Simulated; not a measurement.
# SrSe4S (built on the sites of a database entry of SrSO4): a soft mode frozen in, part 2 of 3

Aim: this structure of SrSe4S (built on the sites of a database entry of SrSO4) is to be tested for unstable modes, and one is followed downhill.

DFT PBE, scalar-relativistic, plane waves, norm-conserving pseudopotentials.

So far. Step 4 (The mode frozen in, largest atomic shift 0.6 Å): The run ends at a pressure of 1.11 GPa, with forces up to 0.46 eV/Å. Step 5 (Energy along the mode, all amplitudes (two of the runs …): The lowest of the steps tried is the last one, at 0.6 Å, 45.8 meV/atom below the parent; the bottom of the well need not coincide with a step.

The structure was built from a prototype and need not be the compound's stable phase.

## 6. Relaxation from the frozen mode

Starting from the lowest point found, all atoms and the cell are let go, so that strain and other modes of the same symmetry can join in.

input.yaml reads:

```yaml
crystal:
  lattice:
    - [0.0, 4.7595965469, 4.7595965469]
    - [4.7595965469, 0.0, 4.7595965469]
    - [4.7595965469, 4.7595965469, 0.0]
  atoms:
    - { symbol: Sr, position: [0.6091721193, 0.4636092936, 0.4636092936] }
    - { symbol: S, position: [-0.0094519351, 0.003150645, 0.003150645] }
    - { symbol: Se, position: [0.8179597673, 0.8880972061, 0.8880972061] }
    - { symbol: Se, position: [0.4288291348, 0.8570569551, 0.8570569551] }
    - { symbol: Se, position: [0.8179597673, 0.4058458205, 0.8880972061] }
    - { symbol: Se, position: [0.8179597673, 0.8880972061, 0.4058458205] }
kpoints:
  mp_grid: { grid: [8, 8, 8] }
hamiltonian:
  xc: pbe
  pseudopotentials: { kind: nc }
scf:
  occupations: { method: methfessel_paxton, width: 0.2 }
output:
  forces: true
  stress: true
  eigenvalues: true
relax:
  adjacent_minimum: "off"
  f_tol: 0.002
  max_steps: 120
  cell: { stress_tol: 0.03 }
```

Launch:

```sh
$ dft run input.yaml --threads 8 --pin off --max-ram 14336MiB --backend cpu --events-out ev --progress --plain --runs-dir out
```

Numbers of over 12 decimals in the logs are rounded to 6 here.

What it wrote:

```text
[...]
Crystal: 6 atoms, lattice volume = 215.646 Å³
Basis set: ecut = 1170.089609 eV, 19603 PW (Γ), exchange–correlation on 160×160×160 points (8 copies of the dense FFT grid, shifted against one another)
Bands: 48, of which v1, the nominal top of the filled ones, is band 40 counted from 1 (39 counted from 0)
Symmetry: 6 space group operations
[...]
k-points: 65 of 512 (time reversal used)
[...]
SCF iter   1: F=—  HF=-14429.952133 eV  |F-HF|=—  |Δ(HF+E_count)|=         —  Δρ=3.64e-2  dr2=7.13e0  ethr=3.10e-3  ⟨swp⟩=7.8  Hψ=13899  notcnv=0
[...]
SCF iter   9: F=-14427.826975 eV  HF=-14427.826975 eV  |F-HF|=4.80e-10  |Δ(HF+E_count)|=   7.54e-9  S|Δr|=    0.00e0  Δρ=1.17e-6  dr2=2.13e-9  ethr=1.25e-10  ⟨swp⟩=17.6  Hψ=19175  notcnv=0
SCF 1 converged in 9 iterations: F = -14427.826975 eV  dr2 = 2.13e-9
relax step   1: F+E_penalty+E_count = -14427.82697454 eV  Δ(F+E_penalty+E_count) = +0.000e0 eV  max|allowed force component| = 2.984e-1 eV/Å  Δτ_max = 0.0000 Å  P = +1.109 GPa  Ω = 215.646 Å³  (9 SCF iters, dr2 threshold 1.00e-7 eV, accepted)
Crystal: 6 atoms, lattice volume = 220.604 Å³
Basis set: ecut = 1170.089609 eV, 19999 PW (Γ), exchange–correlation on 160×160×160 points (8 copies of the dense FFT grid, shifted against one another)
[...]
iter 1 solved again at ethr=1.77e-4 eV; its pass at ethr=3.10e-3 eV (dr2=1.42e-1 eV) is discarded
[...]
SCF iter   6: F=-14427.961094 eV  HF=-14427.961094 eV  |F-HF|=3.84e-7  |Δ(HF+E_count)|=   9.72e-7  S|Δr|=    0.00e0  Δρ=1.21e-5  dr2=5.73e-7  ethr=7.50e-10  ⟨swp⟩=11.3  Hψ=17840  notcnv=0
SCF 2 converged in 6 iterations: F = -14427.961094 eV  dr2 = 5.73e-7
relax step   2: F+E_penalty+E_count = -14427.96109377 eV  Δ(F+E_penalty+E_count) = -1.341e-1 eV  max|allowed force component| = 2.382e-1 eV/Å  Δτ_max = 0.1950 Å  P = +0.504 GPa  Ω = 220.604 Å³  energy of the carried Pulay correction = -1.773e-4 eV  (6 SCF iters, dr2 threshold 6.00e-7 eV, accepted)
Crystal: 6 atoms, lattice volume = 224.589 Å³
Basis set: ecut = 1170.089609 eV, 20329 PW (Γ), exchange–correlation on 160×160×160 points (8 copies of the dense FFT grid, shifted against one another)
[...]
SCF iter   7: F=-14428.089180 eV  HF=-14428.089181 eV  |F-HF|=3.24e-8  |Δ(HF+E_count)|=   5.81e-8  S|Δr|=    0.00e0  Δρ=4.80e-6  dr2=5.27e-8  ethr=7.50e-10  ⟨swp⟩=9.4  Hψ=16112  notcnv=0
SCF 3 converged in 7 iterations: F = -14428.089180 eV  dr2 = 5.27e-8
relax step   3: F+E_penalty+E_count = -14428.08918048 eV  Δ(F+E_penalty+E_count) = -1.281e-1 eV  max|allowed force component| = 2.213e-1 eV/Å  Δτ_max = 0.1952 Å  P = +0.394 GPa  Ω = 224.589 Å³  energy of the carried Pulay correction = -3.169e-4 eV  (7 SCF iters, dr2 threshold 6.00e-7 eV, accepted)
[... from here on, the SCF cycles and remarks between the steps are left out ...]
relax step   4: F+E_penalty+E_count = -14428.19609832 eV  Δ(F+E_penalty+E_count) = -1.069e-1 eV  max|allowed force component| = 7.045e-2 eV/Å  Δτ_max = 0.1910 Å  P = +0.570 GPa  Ω = 231.115 Å³  energy of the carried Pulay correction = -5.402e-4 eV  (7 SCF iters, dr2 threshold 6.00e-7 eV, accepted)
relax step   5: F+E_penalty+E_count = -14428.21211338 eV  Δ(F+E_penalty+E_count) = -1.602e-2 eV  max|allowed force component| = 1.688e-1 eV/Å  Δτ_max = 0.2000 Å  P = -0.631 GPa  Ω = 244.229 Å³  energy of the carried Pulay correction = -9.697e-4 eV  (7 SCF iters, dr2 threshold 6.00e-7 eV, accepted)
relax step   6: F+E_penalty+E_count = -14428.22787950 eV  Δ(F+E_penalty+E_count) = -1.577e-2 eV  max|allowed force component| = 7.631e-2 eV/Å  Δτ_max = 0.0408 Å  P = -0.091 GPa  Ω = 241.646 Å³  energy of the carried Pulay correction = -8.870e-4 eV  (6 SCF iters, dr2 threshold 6.00e-7 eV, accepted)
relax step   7: F+E_penalty+E_count = -14428.23044680 eV  Δ(F+E_penalty+E_count) = -2.567e-3 eV  max|allowed force component| = 2.545e-2 eV/Å  Δτ_max = 0.0205 Å  P = +0.044 GPa  Ω = 240.271 Å³  energy of the carried Pulay correction = -8.427e-4 eV  (6 SCF iters, dr2 threshold 3.64e-7 eV, accepted)
relax step   8: F+E_penalty+E_count = -14428.23110972 eV  Δ(F+E_penalty+E_count) = -6.629e-4 eV  max|allowed force component| = 1.455e-2 eV/Å  Δτ_max = 0.0072 Å  P = -0.006 GPa  Ω = 240.637 Å³  energy of the carried Pulay correction = -8.545e-4 eV  (6 SCF iters, dr2 threshold 4.05e-8 eV, accepted)
relax step   9: F+E_penalty+E_count = -14428.23114061 eV  Δ(F+E_penalty+E_count) = -3.090e-5 eV  max|allowed force component| = 1.630e-2 eV/Å  Δτ_max = 0.0066 Å  P = -0.059 GPa  Ω = 241.386 Å³  energy of the carried Pulay correction = -8.787e-4 eV  (6 SCF iters, dr2 threshold 1.32e-8 eV, accepted)
relax step  10: F+E_penalty+E_count = -14428.23134304 eV  Δ(F+E_penalty+E_count) = -2.024e-4 eV  max|allowed force component| = 1.536e-3 eV/Å  Δτ_max = 0.0065 Å  P = -0.002 GPa  Ω = 241.147 Å³  energy of the carried Pulay correction = -8.710e-4 eV  (6 SCF iters, dr2 threshold 1.66e-8 eV, accepted)
relax step  11: F+E_penalty+E_count = -14428.23892191 eV  Δ(F+E_penalty+E_count) = -7.579e-3 eV  max|allowed force component| = 1.544e-3 eV/Å  Δτ_max = 0.0000 Å  P = +0.125 GPa  Ω = 241.147 Å³  stress off target by 2.06e-1 GPa  SCF on the basis re-selected at this cell (its energy is not comparable with the rows above)  (6 SCF iters)
relax step  12: F+E_penalty+E_count = -14428.24112687 eV  Δ(F+E_penalty+E_count) = -2.205e-3 eV  max|allowed force component| = 9.531e-3 eV/Å  Δτ_max = 0.0113 Å  P = +0.054 GPa  Ω = 243.384 Å³  energy of the carried Pulay correction = -7.847e-5 eV  (6 SCF iters, dr2 threshold 1.06e-7 eV, accepted)
relax step  13: F+E_penalty+E_count = -14428.24210597 eV  Δ(F+E_penalty+E_count) = -9.791e-4 eV  max|allowed force component| = 2.809e-3 eV/Å  Δτ_max = 0.0160 Å  P = -0.005 GPa  Ω = 246.092 Å³  energy of the carried Pulay correction = -2.000e-4 eV  (7 SCF iters, dr2 threshold 2.63e-8 eV, accepted)
relax step  14: F+E_penalty+E_count = -14428.24215924 eV  Δ(F+E_penalty+E_count) = -5.327e-5 eV  max|allowed force component| = 2.648e-3 eV/Å  Δτ_max = 0.0044 Å  P = -0.002 GPa  Ω = 246.457 Å³  energy of the carried Pulay correction = -2.188e-4 eV  (7 SCF iters, dr2 threshold 4.93e-10 eV, accepted)
relax step  15: F+E_penalty+E_count = -14428.24214898 eV  Δ(F+E_penalty+E_count) = +1.026e-5 eV  max|allowed force component| = 6.159e-3 eV/Å  Δτ_max = 0.0015 Å  P = +0.014 GPa  Ω = 246.554 Å³  energy of the carried Pulay correction = -2.239e-4 eV  (7 SCF iters, dr2 threshold 4.38e-10 eV, rejected (line search))
relax step  16: F+E_penalty+E_count = -14428.24216360 eV  Δ(F+E_penalty+E_count) = -4.353e-6 eV  max|allowed force component| = 3.690e-4 eV/Å  Δτ_max = 0.0006 Å  P = -0.000 GPa  Ω = 246.506 Å³  energy of the carried Pulay correction = -2.213e-4 eV  (7 SCF iters, accepted)
[...]
SCF iter   1: F=—  HF=-14428.241871 eV  |F-HF|=—  |Δ(HF+E_count)|=         —  Δρ=3.40e-5  dr2=2.41e-7  ethr=2.56e-6  ⟨swp⟩=3.3  Hψ=23157  notcnv=0
eigensolver tolerance schedule: the retry pair's looser diagonalisation over-reported the residual by 8514.22 of it (diagonalisation noise at an unbounded share of the residual, at the tolerance the schedule requests for it); recorded, not acted on — ethr = c·dr2/N_el stays at c = 1.0e-1
[...]
SCF iter   2: F=—  HF=-14428.242495 eV  |F-HF|=—  |Δ(HF+E_count)|=   6.24e-4  S|Δr|=    0.00e0  Δρ=1.07e-5  dr2=6.34e-8  ethr=3.01e-10  ⟨swp⟩=4.0  Hψ=9241  notcnv=0
[...]
SCF iter   5: F=-14428.242495 eV  HF=-14428.242495 eV  |F-HF|=1.82e-11  |Δ(HF+E_count)|=  1.82e-12  S|Δr|=    0.00e0  Δρ=9.87e-8  dr2=1.82e-11  ethr=1.00e-12  ⟨swp⟩=12.3  Hψ=20336  notcnv=0
SCF 17 converged in 5 iterations: F = -14428.242495 eV  dr2 = 1.82e-11
relax step  17: F+E_penalty+E_count = -14428.24249530 eV  Δ(F+E_penalty+E_count) = -3.317e-4 eV  max|allowed force component| = 3.718e-4 eV/Å  Δτ_max = 0.0000 Å  P = +0.002 GPa  Ω = 246.506 Å³  stress off target by 1.26e-2 GPa  SCF on the basis re-selected at this cell (its energy is not comparable with the rows above)  (5 SCF iters)
[...]
SCF converged after 5 iterations
[...]
Free energy (F): -14428.242495 eV
[...]
Internal energy: -14428.243699 eV  (E = F + TS)
E sigma→0 (E₀):  -14428.242796 eV
Entropy (-TS):   0.001203 eV (0.201 meV/atom)
Fermi energy:    3.893431 eV
[...]
--- Forces (eV/Å), atoms counted from 1 ---
  atom   1  Sr    -0.00005386     0.00005386     0.00005386
  atom   2  S      0.00027076    -0.00027076    -0.00027076
  atom   3  Se     0.00027806     0.00037176     0.00037176
  atom   4  Se     0.00024858    -0.00024858    -0.00024858
  atom   5  Se    -0.00037176     0.00037176    -0.00027806
  atom   6  Se    -0.00037176    -0.00027806     0.00037176
  max |Σ_I F_I| component: 1.37e-8 eV/Å
--- Stress (GPa, compression-positive) ---
        0.002395      -0.005099      -0.005099
       -0.005099       0.002395       0.005099
       -0.005099       0.005099       0.002395
  P = ⅓ Tr σ = 0.0024 GPa (0.024 kbar)
--- Band table (eV; the first three rows and the last of 65) ---
  k-point 0: bands = [... 36 lower, 2.3585, 2.7553, 3.4433, 3.8642, 3.8642, 5.2907, 6.2574, 6.2574, ... 4 higher]
  k-point 1: bands = [... 36 lower, 2.3242, 2.6919, 3.2776, 3.8596, 3.8923, 5.3748, 6.2842, 6.2891, ... 4 higher]
  k-point 2: bands = [... 36 lower, 2.2745, 2.4461, 3.0188, 3.9390, 3.9544, 5.4436, 6.3268, 6.4070, ... 4 higher]
  k-point 64: bands = [... 36 lower, 2.0549, 3.3906, 3.4483, 3.6516, 3.6516, 5.7133, 5.9595, 6.7350, ... 4 higher]
--- Relaxed structure (15 steps of the walk, 14 accepted, 2 SCFs on fresh bases) ---
  F+E_penalty+E_count = -14428.24249530 eV   max|allowed force component| = 3.718e-4 eV/Å   (the final SCF, on the basis selected at the relaxed cell)
  cell:  # Å, volume = 246.5058 Å³
    - [-0.177651, 5.066988, 5.066988]
    - [4.889337, 0.0, 4.889337]
    - [4.889337, 4.889337, -4.163336342344337e-17]
  atoms:
    - { symbol: Sr, position: [0.748604, 0.417132, 0.417132] }
    - { symbol: S, position: [-0.059345, 0.019782, 0.019782] }
    - { symbol: Se, position: [0.776500, 0.899980, 0.899980] }
    - { symbol: Se, position: [0.463671, 0.845443, 0.845443] }
    - { symbol: Se, position: [0.776500, 0.423541, 0.899980] }
    - { symbol: Se, position: [0.776500, 0.899980, 0.423541] }
```

Elapsed: 2.8 min, on 8 threads of AMD EPYC 9R45 (Zen 5), shared host; peak memory 3.6 GiB; 21 min of CPU time.

Relaxation path:

| step | energy less that of the first step (eV) | largest force component (eV/Å) | pressure (GPa) | volume (Å³) |
| --- | --- | --- | --- | --- |
| 1 | 0.0000 | 0.2984 | 1.11 | 215.65 |
| 2 | -0.1341 | 0.2382 | 0.50 | 220.60 |
| 3 | -0.2622 | 0.2213 | 0.39 | 224.59 |
| 4 | -0.3691 | 0.0704 | 0.57 | 231.12 |
| 5 | -0.3851 | 0.1688 | -0.63 | 244.23 |
| 6 | -0.4009 | 0.0763 | -0.09 | 241.65 |
| 7 | -0.4035 | 0.0255 | 0.04 | 240.27 |
| 8 | -0.4041 | 0.0146 | -0.01 | 240.64 |
| 9 | -0.4042 | 0.0163 | -0.06 | 241.39 |
| 10 | -0.4044 | 0.0015 | 0.00 | 241.15 |
| 11* | -0.4119 | 0.0015 | 0.12 | 241.15 |
| 12 | -0.4142 | 0.0095 | 0.05 | 243.38 |
| 13 | -0.4151 | 0.0028 | 0.00 | 246.09 |
| 14 | -0.4152 | 0.0026 | 0.00 | 246.46 |
| 15 | -0.4152 | 0.0062 | 0.01 | 246.55 |
| 16 | -0.4152 | 0.0004 | 0.00 | 246.51 |
| 17* | -0.4155 | 0.0004 | 0.00 | 246.51 |

Relaxation steps marked * repeat the geometry before them on a plane-wave basis chosen anew for their cell, so energy and pressure can jump there. Relaxation step 15 was tried and not accepted.

The run keeps the 6 symmetry operations that it works with, so distortions that break them were not tested.

| conventional cell, symmetrised | before | after | change |
| --- | --- | --- | --- |
| a (Å) | 6.731 | 6.915 | +2.7 % |
| b (Å) | 6.731 | 6.915 | +2.7 % |
| c (Å) | 16.488 | 17.860 | +8.3 % |
| volume (Å³/atom) | 35.94 | 41.08 | +14.3 % |

The atoms that moved most (Å, as changes of fractional coordinates times the final cell):

| atom | dx | dy | dz | length |
| --- | --- | --- | --- | --- |
| Sr1 | -0.479 | 0.479 | 0.479 | 0.830 |
| S2 | 0.171 | -0.171 | -0.171 | 0.297 |
| Se5 | 0.152 | -0.152 | -0.124 | 0.248 |
| Se6 | 0.152 | -0.124 | -0.152 | 0.248 |
| Se3 | 0.124 | -0.152 | -0.152 | 0.248 |
| Se4 | -0.120 | 0.120 | 0.120 | 0.207 |

Final coordinates:

```xyz
6
Lattice="-0.1777 5.0670 5.0670 4.8893 0.0000 4.8893 4.8893 4.8893 0.0000" Properties=species:S:1:pos:R:3 pbc="T T T"
Sr    3.9460    5.8327    5.8327
S     0.2040   -0.2040   -0.2040
Se    8.6627    8.3348    8.3348
Se    8.1849    6.4831    6.4831
Se    6.3332    8.3348    6.0054
Se    6.3332    6.0054    8.3348
```

This step gave:

```
pressure        : 0.002395 GPa
volume per atom : 41.08 Å³
```

The distorted start has space group R3m; the relaxation ends in R3m.

## 7. The new phase in its own primitive cell

The relaxed structure is symmetrised, reduced to its primitive cell and relaxed tightly, as its phonons need.

input.yaml reads:

```yaml
crystal:
  lattice:
    - [3.4572832711, 1.9960634272, 5.9534201753]
    - [-3.4572832711, 1.9960634272, 5.9534201753]
    - [0.0, -3.9921268544, 5.9534201753]
  atoms:
    - { symbol: Sr, position: [0.4171320203, 0.4171320203, 0.4171320203] }
    - { symbol: S, position: [0.0197816209, 0.0197816209, 0.0197816209] }
    - { symbol: Se, position: [0.8999795491, 0.8999795491, 0.4235412495] }
    - { symbol: Se, position: [0.8454431373, 0.8454431373, 0.8454431373] }
    - { symbol: Se, position: [0.8999795491, 0.4235412495, 0.8999795491] }
    - { symbol: Se, position: [0.4235412495, 0.8999795491, 0.8999795491] }
kpoints:
  mp_grid: { grid: [6, 6, 6] }
hamiltonian:
  xc: pbe
  pseudopotentials: { kind: nc }
scf:
  occupations: { method: methfessel_paxton, width: 0.2 }
output:
  forces: true
  stress: true
  eigenvalues: true
relax:
  adjacent_minimum: "off"
  f_tol: 0.001
  max_steps: 60
  cell: { stress_tol: 0.01 }
```

What it wrote:

```text
[...]
Crystal: 6 atoms, lattice volume = 246.506 Å³
Basis set: ecut = 1170.089609 eV, 22383 PW (Γ), exchange–correlation on 160×160×160 points (8 copies of the dense FFT grid, shifted against one another)
Bands: 48, of which v1, the nominal top of the filled ones, is band 40 counted from 1 (39 counted from 0)
Symmetry: 6 space group operations
[...]
- [3.456859, 1.995818, 5.962332]
    - [-3.456859, 1.995818, 5.962332]
    - [3.027559928929324e-19, -3.991637, 5.962332]
  atoms:
    - { symbol: Sr, position: [0.417123, 0.417123, 0.417123] }
    - { symbol: S, position: [0.019856, 0.019856, 0.019856] }
    - { symbol: Se, position: [0.899989, 0.899989, 0.423579] }
    - { symbol: Se, position: [0.845322, 0.845322, 0.845322] }
    - { symbol: Se, position: [0.899989, 0.423579, 0.899989] }
    - { symbol: Se, position: [0.423579, 0.899989, 0.899989] }
[key lines of the parts left out:]
SCF converged after 10 iterations
Free energy (F): -14428.242404 eV
Fermi energy:    3.882903 eV
P = ⅓ Tr σ = 0.0004 GPa (0.004 kbar)
```

It took 39 s on 8 threads; peak memory 2.9 GiB.

Step by step:

| step | energy less that of the first step (eV) | largest force component (eV/Å) | pressure (GPa) | volume (Å³) |
| --- | --- | --- | --- | --- |
| 1 | 0.0000 | 0.0012 | 0.00 | 246.51 |
| 2 | 0.0000 | 0.0020 | 0.00 | 246.61 |
| 3 | 0.0000 | 0.0014 | 0.00 | 246.79 |
| 4 | 0.0000 | 0.0051 | -0.01 | 246.86 |
| 5 | 0.0000 | 0.0001 | 0.00 | 246.81 |
| 6* | 0.0000 | 0.0001 | 0.00 | 246.81 |

Relaxation steps marked * repeat the geometry before them on a plane-wave basis chosen anew for their cell, so energy and pressure can jump there. Relaxation step 4 was tried and not accepted.

The run keeps the 6 symmetry operations that it works with, so distortions that break them were not tested.

| conventional cell, symmetrised | before | after | change |
| --- | --- | --- | --- |
| a (Å) | 6.915 | 6.914 | -0.0 % |
| b (Å) | 6.915 | 6.914 | -0.0 % |
| c (Å) | 17.860 | 17.887 | +0.1 % |
| volume (Å³/atom) | 41.08 | 41.14 | +0.1 % |

Final coordinates:

```xyz
6
Lattice="3.4569 1.9958 5.9623 -3.4569 1.9958 5.9623 0.0000 -3.9916 5.9623" Properties=species:S:1:pos:R:3 pbc="T T T"
Sr    0.0000    0.0000    7.4611
S     0.0000    0.0000    0.3552
Se    0.0000    1.9017   13.2576
Se    0.0000    0.0000   15.1203
Se    1.6469   -0.9508   13.2576
Se   -1.6469   -0.9508   13.2576
```

Numbers from this step:

```yaml
pressure: 3.74e-4 GPa
volume_per_atom: 41.14 Å³
```

The largest force component left is 0.11 meV/Å and the pressure is 0.000 GPa, within the tolerances set. The cell now holds 41.14 Å³/atom.

[end of part 2 of 3]

[Logs are printed without paths, hosts, clocks, repeated set-up lines and the standing remarks that a program may print on its own settings, such as how far it seeks lower states.]

[Hosts, paths, dates, database ids (printed as entryN), source tags and the programs' standing remarks are cut or masked in the printed files.]
